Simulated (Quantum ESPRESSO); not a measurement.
# The (110) face of zinc-blende ZnS (10-atom slab): surface electronic structure

Aim: the bands that angle-resolved photoemission would see on the (110) face of zinc-blende ZnS (10-atom slab), and the vacuum level.

Method: DFT, PBEsol, plane waves, ultrasoft GBRV pseudopotentials, scalar-relativistic, in Quantum ESPRESSO 7.5.

## (1) The starting structure

The cell holds 10 atoms: 5 S and 5 Zn. Its edges and angles: a = 3.825 Å, b = 5.409 Å, c = 21.949 Å, α = 90.0°, β = 90.0°, γ = 90.0°. It derives from ZnS. How the cell was made: stoichiometric; both faces alike; atomic planes: 5. Regions: L1, 2 atoms (1 Zn and 1 S); L2, 2 atoms (1 Zn and 1 S); L3, 2 atoms (1 Zn and 1 S); rest, 4 atoms (2 Zn and 2 S). Vacuum lies along c.

## (2) Relaxation

The cut or typed positions aren't at rest, and spectra shift with geometry, so the relaxation comes first. 2 atoms are held to stand for the bulk.

relax.in

```
&control
  calculation = 'relax'
  prefix = 'pes'
  outdir = './tmp'
  pseudo_dir = './pp'
  tprnfor = .true.
  nstep = 45
  forc_conv_thr = 0.00117
/
&system
  ibrav = 0
  nat = 10
  ntyp = 2
  ecutwfc = 40.0
  ecutrho = 200.0
  occupations = 'smearing'
  nbnd = 75
  smearing = 'fd'
  degauss = 0.00147
/
&electrons
  conv_thr = 6e-08
  mixing_beta = 0.3
  electron_maxstep = 120
  mixing_mode = 'local-TF'
/
&ions
/
ATOMIC_SPECIES
S 32.0600 s_pbesol_v1.4.uspp.F.UPF
Zn 65.3800 zn_pbesol_v1.uspp.F.UPF
CELL_PARAMETERS angstrom
 3.824740579 0.000000000 0.000000000
 0.000000000 5.409000000 0.000000000
 0.000000000 0.000000000 21.949481159
ATOMIC_POSITIONS crystal
S 0.500000000 0.250000000 0.681085856
Zn 0.000000000 0.000000000 0.662862190
Zn 0.500000000 0.500000000 0.587125991
S 1.000000000 0.750000000 0.587125991
Zn 0.000000000 0.000000000 0.500000000 0 0 0
S 0.500000000 0.250000000 0.500000000 0 0 0
Zn 0.500000000 0.500000000 0.412874009
S 1.000000000 0.750000000 0.412874009
Zn 0.000000000 0.000000000 0.337137810
S 0.500000000 0.250000000 0.318914144
K_POINTS automatic
6 4 1 0 0 0
```

Run with:

```console
> OMP_NUM_THREADS=1 mpirun -n 4 pw.x -nk 2 -in relax.in > relax.out
```

The program printed:

```text
Program PWSCF v.7.5 starts

     This program is part of the open-source Quantum ESPRESSO suite
     for quantum simulation of materials; please cite
         "P. Giannozzi et al., J. Phys.:Condens. Matter 21 395502 (2009);
         "P. Giannozzi et al., J. Phys.:Condens. Matter 29 465901 (2017);
         "P. Giannozzi et al., J. Chem. Phys. 152 154105 (2020);
          URL
     in publications or presentations arising from this work. More details at

     Parallel version (MPI & OpenMP), running on       4 processor cores
     Number of MPI processes:                 4
     Threads/MPI process:                     1

     MPI processes distributed on     1 nodes
     600580 MiB available memory on the printing compute node when the environment starts

     Current dimensions of program PWSCF are:
     Max number of different atomic species (ntypx) = 10
     Max number of k-points (npk) =  40000
     Max angular momentum in pseudopotentials (lmaxx) =  4
     Message from routine setup:
     using ibrav=0 with symmetry is DISCOURAGED, use correct ibrav instead

     K-points division:     npool     =       2
     R & G space division:  proc/nbgrp/npool/nimage =       2
     Subspace diagonalization in iterative solution of the eigenvalue problem:
     a serial algorithm will be used

     Parallelization info
     --------------------
     sticks:   dense  smooth     PW     G-vecs:    dense   smooth      PW
     Min         587     472    138                73104    52426    8362
     Max         588     473    139                73105    52429    8365
     Sum        1175     945    277               146209   104855   16727

     Using Slab Decomposition

     bravais-lattice index     =            0
     lattice parameter (alat)  =       7.2277  a.u.
     unit-cell volume          =    3064.3603 (a.u.)^3
     number of atoms/cell      =           10
     number of atomic types    =            2
     number of electrons       =       130.00
     number of Kohn-Sham states=           75
     kinetic-energy cutoff     =      40.0000  Ry
     charge density cutoff     =     200.0000  Ry
     scf convergence threshold =      6.0E-08
     mixing beta               =       0.3000
     number of iterations used =            8  local-TF  mixing
     energy convergence thresh.=      1.0E-04
     force convergence thresh. =      1.2E-03
     Exchange-correlation= SLA  PW   PSX  PSC
                           (   1   4  10   8   0   0   0)
     nstep                     =           45

     celldm(1)=   7.227712  celldm(2)=   0.000000  celldm(3)=   0.000000
     celldm(4)=   0.000000  celldm(5)=   0.000000  celldm(6)=   0.000000

     crystal axes: (cart. coord. in units of alat)
               a(1) = (   1.000000   0.000000   0.000000 )
[...]
k = 0.3333-0.3536 0.0000 ( 13100 PWs)   bands (ev):

[...]
k =-0.5000 0.0000 0.0000 ( 13082 PWs)   bands (ev):

[...]
k =-0.5000 0.1768 0.0000 ( 13096 PWs)   bands (ev):

  -125.2519-125.2519-125.2315-125.1114-125.1114 -79.6624 -79.6624 -79.5738
[...]
4.5457   5.7700   6.2023

          k =-0.5000-0.3536 0.0000 ( 13164 PWs)   bands (ev):

  -125.2519-125.2519-125.2315-125.1114-125.1114 -79.6624 -79.6624 -79.5738
[...]
-3.2145  -2.9178  -2.7559  -2.1165  -2.0432  -2.0185  -1.7641  -1.3047
    -1.1749   2.7566   3.4746   3.5843   4.3379   4.3593   4.8352   4.9763
     5.3539   5.8958   5.9934

     the Fermi energy is     0.3136 ev

!    total energy              =   -2426.75477585 Ry
     estimated scf accuracy    <          2.8E-10 Ry
     smearing contrib. (-TS)   =       0.00000000 Ry
     internal energy E=F+TS    =   -2426.75477585 Ry

     The total energy is F=E-TS. E is the sum of the following terms:
     one-electron contribution =   -9470.22551752 Ry
     hartree contribution      =    4733.90744075 Ry
     xc contribution           =    -250.54043149 Ry
     ewald contribution        =    2560.10373242 Ry

     convergence has been achieved in  11 iterations

[...]
Forces acting on atoms (cartesian axes, Ry/au):

[...]
atom    9 type  2   force =     0.00000000    0.00179249   -0.00157893
     atom   10 type  1   force =     0.00000000    0.00133650   -0.00045862

     Total force =     0.004296     Total SCF correction =     0.000083
     Energy error            =      4.6E-05 Ry
     Gradient error          =      1.8E-03 Ry/Bohr

     number of scf cycles    =  20
     number of bfgs steps    =  19

     energy             old  =   -2426.7547296829 Ry
     energy             new  =   -2426.7547758486 Ry

     CASE: energy            _new < energy            _old

     new trust radius        =       0.0069624965 bohr
     new conv_thr            =       0.0000000006 Ry

ATOMIC_POSITIONS (crystal)
[...]
Zn               0.0000000000        0.0000000000        0.5000000000    0   0   0
S                0.5000000000        0.2500000000        0.5000000000    0   0   0
[...]
Zn               0.0000000000        0.0620089372        0.3491140741
S                0.5000000000        0.2555618569        0.3235608287

     XML data file
     NEW-OLD atomic charge density approx. for the potential

[...]
total cpu time spent up to now is     1233.1 secs

     per-process dynamical memory:   141.3 Mb

     Self-consistent Calculation

     iteration #  1     ecut=    40.00 Ry     beta= 0.30
[...]
Threshold (ethr) on eigenvalues was too large:
     Diagonalizing with lowered threshold

     Davidson diagonalization with overlap
     ethr =  2.80E-09,  avg # of iterations =  6.0

     negative rho (up, down):  1.170E-03 0.000E+00

     total cpu time spent up to now is     1246.6 secs

     total energy              =   -2426.75480640 Ry
     estimated scf accuracy    <       0.00000378 Ry

     iteration #  2     ecut=    40.00 Ry     beta= 0.30
     Davidson diagonalization with overlap
     ethr =  2.91E-09,  avg # of iterations =  1.0

     negative rho (up, down):  1.163E-03 0.
```

It took 26 min on 4 MPI ranks of Intel Xeon 6975P-C (Granite Rapids), shared host.

The run was cut off at its time limit.

(Continued in part 2 of 5.)

[Logs are printed without paths, hosts, clocks, repeated set-up lines and the standing remarks that a program may print on its own settings, such as how far it seeks lower states.]

[Hosts, paths, dates, database ids (printed as entryN), source tags and the programs' standing remarks are cut or masked in the printed files.]

[Maps of the electrostatic potential energy from the unnamed code leave out the sawtooth potential of an applied field or a dipole correction, so their vacuum need not be flat; work functions include it.]
